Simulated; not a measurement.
## Ionisation potential and electron affinity of WTe2/WTe2 (bilayer of trigonal-prismatic sheets, stacked parallel)

Aim: where the band edges of WTe2/WTe2 (bilayer of trigonal-prismatic sheets, stacked parallel) lie below the vacuum, level by level.

Main program and level: unnamed code; density functionals and G0W0, plane waves, PAW, Coulomb interaction cut off across the vacuum.

Report form: the programs' logs are mostly left out.

## Step 1: Set-up

The cell holds 6 atoms: 2 W and 4 Te. Its edges and angles: a = 3.509 Å, b = 3.509 Å, c = 44.300 Å, α = 90.0°, β = 90.0°, γ = 120.0°. Regions: layer 1 (WTe2), 3 atoms (1 W and 2 Te); layer 2 (WTe2), 3 atoms (1 W and 2 Te). Vacuum lies along c.

The structure was relaxed with PBE-D3(BJ). In the band run's own cell and settings the largest force is 0.16 eV/Å. The runs that relaxed it are not among those shown. Spin-orbit coupling is left out unless a step names it. The Coulomb interaction is cut off across the vacuum.

## Step 2: PBE, 6×6×1 mesh

The cheap functional maps the bands first; the places of the edges decide which points the dearer methods must see.

This step: DFT, PBE, plane waves, PAW; PAW set soft_1.

input.yaml reads:

```yaml
crystal:
  lattice:
    - [3.5092395537, 0.0, 0.0]
    - [-1.7546197768, 3.0390906015, 0.0]
    - [0.0, 0.0, 44.3]
  atoms:
    - { symbol: W, position: [0.3333333333, 0.6666666667, 0.4221862876] }
    - { symbol: Te, position: [0.6666666667, 0.3333333333, 0.4633510253] }
    - { symbol: Te, position: [0.6666666667, 0.3333333333, 0.3810605692] }
    - { symbol: W, position: [0.0, 0.0, 0.5777675803] }
    - { symbol: Te, position: [0.3333333333, 0.6666666667, 0.6189394308] }
    - { symbol: Te, position: [0.3333333333, 0.6666666667, 0.536686501] }
  periodic: [true, true, false]
kpoints:
  mp_grid: { grid: [6, 6, 1] }
  band_path:
    path:
      - [0, 0, 0]
      - [0.5, 0, 0]
      - [0.3333333333333, 0.3333333333333, 0]
      - [0, 0, 0]
    npoints: 10
hamiltonian:
  xc: pbe
  pseudopotentials: { kind: paw, paw: { folder: soft_1 } }
scf:
  occupations: { method: fermi_dirac, width: 0.02 }
  n_extra_bands: 6
output:
  eigenvalues: true
  forces: true
  stress: true
  write_density: true
  write_potential: true
  elf: true
  volumetric_format: npy
```

Started as:

```sh
$ dft run input.yaml --threads 8 --pin off --max-ram 17510MiB --backend cpu --events-out ev --progress --plain --runs-dir out
```

The job ended after 9 s (8 threads of Intel Xeon at 2.80GHz (Skylake/Cascade Lake), shared host; peak memory 1.6 GiB; 61 s of CPU time).

Numbers from this step:

| Item | Value |
| --- | --- |
| filled bands | 46 |
| gap | 1.044 eV |
| valence top at | K |
| conduction bottom at | k = (0.200, 0.200, 0.000) |
| least direct gap | 1.106 eV |
| cell height | 44.3 Å |
| thickness between outer atoms | 10.54 Å |
| ionisation potential (top face) | 4.638 eV |
| electron affinity (top face) | 3.594 eV |

The gap is indirect, with the least direct gap 0.06 eV higher.

Planar mean of the electrostatic potential energy against height above the sheet's middle:

height above the sheet's middle (Å), planar mean of the electrostatic potential energy (eV) and a bar from the least value:
```
    -12.0        0.0 ##############################
    -11.5        0.0 ##############################
    -11.0        0.0 ##############################
    -10.5        0.0 ##############################
    -10.0        0.0 ##############################
     -9.5        0.0 ##############################
     -9.0        0.0 ##############################
     -8.5        0.0 ##############################
     -8.0       -0.1 ##############################
     -7.5       -0.2 ##############################
     -7.0       -0.6 #############################
     -6.5       -2.2 ##########################
     -6.0       -8.6 ##############
     -5.5      -11.6 ########
     -5.0      -12.0 ########
     -4.5      -10.7 ##########
     -4.0      -12.6 ######
     -3.5      -16.0 
     -3.0      -13.7 ####
     -2.5       -9.9 ###########
     -2.0      -12.3 #######
     -1.5      -11.4 #########
     -1.0      -10.3 ###########
     -0.5       -3.1 ########################
      0.0       -1.4 ###########################
      0.5       -3.1 ########################
      1.0      -10.3 ###########
      1.5      -11.3 #########
      2.0      -12.3 #######
      2.5       -9.9 ###########
      3.0      -13.7 ####
      3.5      -16.0 
      4.0      -12.5 #######
      4.5      -10.6 ##########
      5.0      -11.9 ########
      5.5      -11.5 ########
      6.0       -8.6 ##############
      6.5       -2.1 ##########################
      7.0       -0.5 #############################
      7.5       -0.1 ##############################
      8.0        0.0 ##############################
      8.5        0.0 ##############################
      9.0        0.0 ##############################
      9.5        0.0 ##############################
     10.0        0.0 ##############################
     10.5        0.0 ##############################
     11.0        0.0 ##############################
     11.5        0.0 ##############################
     12.0        0.0 ##############################
```

## Step 3: HSE06, 6×6×1 mesh

The screened hybrid is the usual rung above semilocal functionals: a quarter of exact exchange, cut off beyond a few ångström.

This step: DFT, HSE06, plane waves, PAW; PAW set soft_1.

Edit input.yaml of step 2 so:

```diff
@@ -17,12 +17,12 @@
     path:
-      - [0, 0, 0]
-      - [0.5, 0, 0]
-      - [0.3333333333333, 0.3333333333333, 0]
-      - [0, 0, 0]
-    npoints: 10
+      - [0.0, 0.0, 0.0]
+      - [0.5, 0.0, 0.0]
+      - [0.3333333333, 0.3333333333, 0.0]
+      - [0.2, 0.2, 0.0]
+    npoints: 1
 hamiltonian:
-  xc: pbe
+  xc: hse06
   pseudopotentials: { kind: paw, paw: { folder: soft_1 } }
 scf:
-  occupations: { method: fermi_dirac, width: 0.02 }
+  occupations: { method: fixed }
   n_extra_bands: 6
@@ -30,7 +30 @@
   eigenvalues: true
-  forces: true
-  stress: true
-  write_density: true
-  write_potential: true
-  elf: true
-  volumetric_format: npy
```

It took 2 min on 8 threads; peak memory 8.2 GiB.

Numbers from this step:

- gap: 1.441 eV
- valence top at: K
- conduction bottom at: k = (0.200, 0.200, 0.000)
- least direct gap: 1.529 eV
- cell height: 44.3 Å
- thickness between outer atoms: 10.54 Å
- ionisation potential (top face): 4.937 eV
- electron affinity (top face): 3.497 eV
- exact-exchange fraction: 0.25

The gap stands +0.40 eV against PBE.

## Step 4: G0W0@PBE, 327 bands, 6×6×1 mesh

G0W0 replaces the xc potential by the self-energy, built once from these orbitals. Only a window of levels is corrected, while the sums run over the empty bands that the input names. This step takes PAW set soft_1 files.

This step: G0W0 on PBE, plane waves, PAW; PAW set soft_1.

Edit input.yaml of step 3 so:

```diff
@@ -15,11 +15,4 @@
   mp_grid: { grid: [6, 6, 1] }
-  band_path:
-    path:
-      - [0.0, 0.0, 0.0]
-      - [0.5, 0.0, 0.0]
-      - [0.3333333333, 0.3333333333, 0.0]
-      - [0.2, 0.2, 0.0]
-    npoints: 1
 hamiltonian:
-  xc: hse06
+  xc: pbe
   pseudopotentials: { kind: paw, paw: { folder: soft_1 } }
@@ -27,4 +20,7 @@
   occupations: { method: fixed }
-  n_extra_bands: 6
-output:
-  eigenvalues: true
+gw:
+  n_empty_bands: 281
+  ecut_chi: 41
+  qp_bands: [v2, c2]
+  qp_kpoints: band_edges
+  screening: { model: contour_deformation }
```

The job ended after 91 s (8 threads; peak memory 6.1 GiB; 11 min of CPU time).

This step gave:

- bands summed: 327
- plane waves in the screening matrix: 257
- G0W0 gap on the mesh: 1.417 eV
- k of the valence top: 0, 0, 0
- k of the conduction bottom: 0.1667, 0.1667, 0
- starting gap on the mesh: 1.107 eV
- least direct G0W0 gap on the computed points: 1.567 eV

The gap on the mesh goes from 1.11 eV to 1.42 eV, a correction of +0.31 eV, though a band edge has moved to another state. The start differs from the 1.04 eV found before because this mesh misses an edge.

## Step 5: G0W0@PBE, 742 bands, 6×6×1 mesh

Bands and screening cutoff are moved together, since each hides the error of the other.

Edit input.yaml of step 4 so:

```diff
@@ -20,5 +20,6 @@
   occupations: { method: fixed }
+  convergence: { dr2_threshold: 1.0e-10 }
 gw:
-  n_empty_bands: 281
-  ecut_chi: 41
+  n_empty_bands: 696
+  ecut_chi: 75.0
   qp_bands: [v2, c2]
```

Elapsed: 8.8 min, on 8 threads; peak memory 15 GiB.

This step gave:

* bands summed: 742
* plane waves in the screening matrix: 753
* G0W0 gap on the mesh: 1.468 eV
* k of the valence top: 0.3333, 0.3333, 0
* k of the conduction bottom: 0.1667, 0.1667, 0
* starting gap on the mesh: 1.107 eV
* least direct G0W0 gap on the computed points: 1.553 eV

Against the run with 6×6×1 mesh, 281 empty bands, screening to 41 eV, PAW set soft_1 files, the gap moves by +0.05 eV.

## Step 6: Edges on one scale

Energies in eV below the vacuum level of the top face. Times are wall times on 8 threads of Intel Xeon at 2.80GHz (Skylake/Cascade Lake), shared host, good to a factor of about two.

| level | mesh | ionisation potential | electron affinity | difference | time |
| --- | --- | --- | --- | --- | --- |
| PBE | 6×6×1 | 4.64 | 3.59 | 1.04 | 9 s |
| HSE06 | 6×6×1 | 4.94 | 3.50 | 1.44 | 2 min |
| G0W0@PBE, 327 bands | 6×6×1 | 4.39 | 2.97 | 1.42 | 91 s |
| G0W0@PBE, 742 bands | 6×6×1 | 4.71 | 3.24 | 1.47 | 8.8 min |

## Step 7: Outcome

```yaml
pbe: IP 4.64 eV, EA 3.59 eV
hse06: IP 4.94 eV, EA 3.50 eV
g0w0_pbe_742_bands_short_of_the_band_limit: IP 4.71 eV, EA 3.24 eV
estimated_g0w0_limit: IP 4.97 eV, EA 3.46 eV
known_limits: not at the basis limit; coarse mesh for a sheet; no spin-orbit coupling
```

From 327 to 742 bands the ionisation potential grows by +0.33 eV while the gap changes by +0.05 eV. A line in one over the bands estimates limits of 4.97 eV and 3.46 eV. The sheet has a dipole: the vacuum levels of its two faces differ (by 0.08 eV in one of the runs), so the bottom face's values shift. The 6×6×1 mesh misses a band edge: over a band path and the mesh of a run apart the PBE gap is 1.04 eV, so the G0W0 gap over the zone may lie about 0.06 eV below its value on the mesh. Absolute G0W0 levels, the valence edge above all, usually converge more slowly with bands than the gap, and all values hold for this one mesh. The mesh in the plane is coarse for a sheet; gap and any exciton binding can still move on denser ones. The many-body steps are scalar-relativistic: spin-orbit coupling is not in them.

[Paths, hosts, dates, memory and timing lines, banners, echoed tables and standing remarks are left out of the program output.]

[Logs are printed without paths, hosts, clocks, repeated set-up lines and the standing remarks that a program may print on its own settings, such as how far it seeks lower states.]

[Runs of the session that timed out or met a known fault of the program may be left out.]

[Cells called generated may have been cut or substituted from an entry of the Crystallography Open Database or the Materials Project.]

[Hosts, paths, dates, database ids (printed as entryN), source tags and the programs' standing remarks are cut or masked in the printed files.]
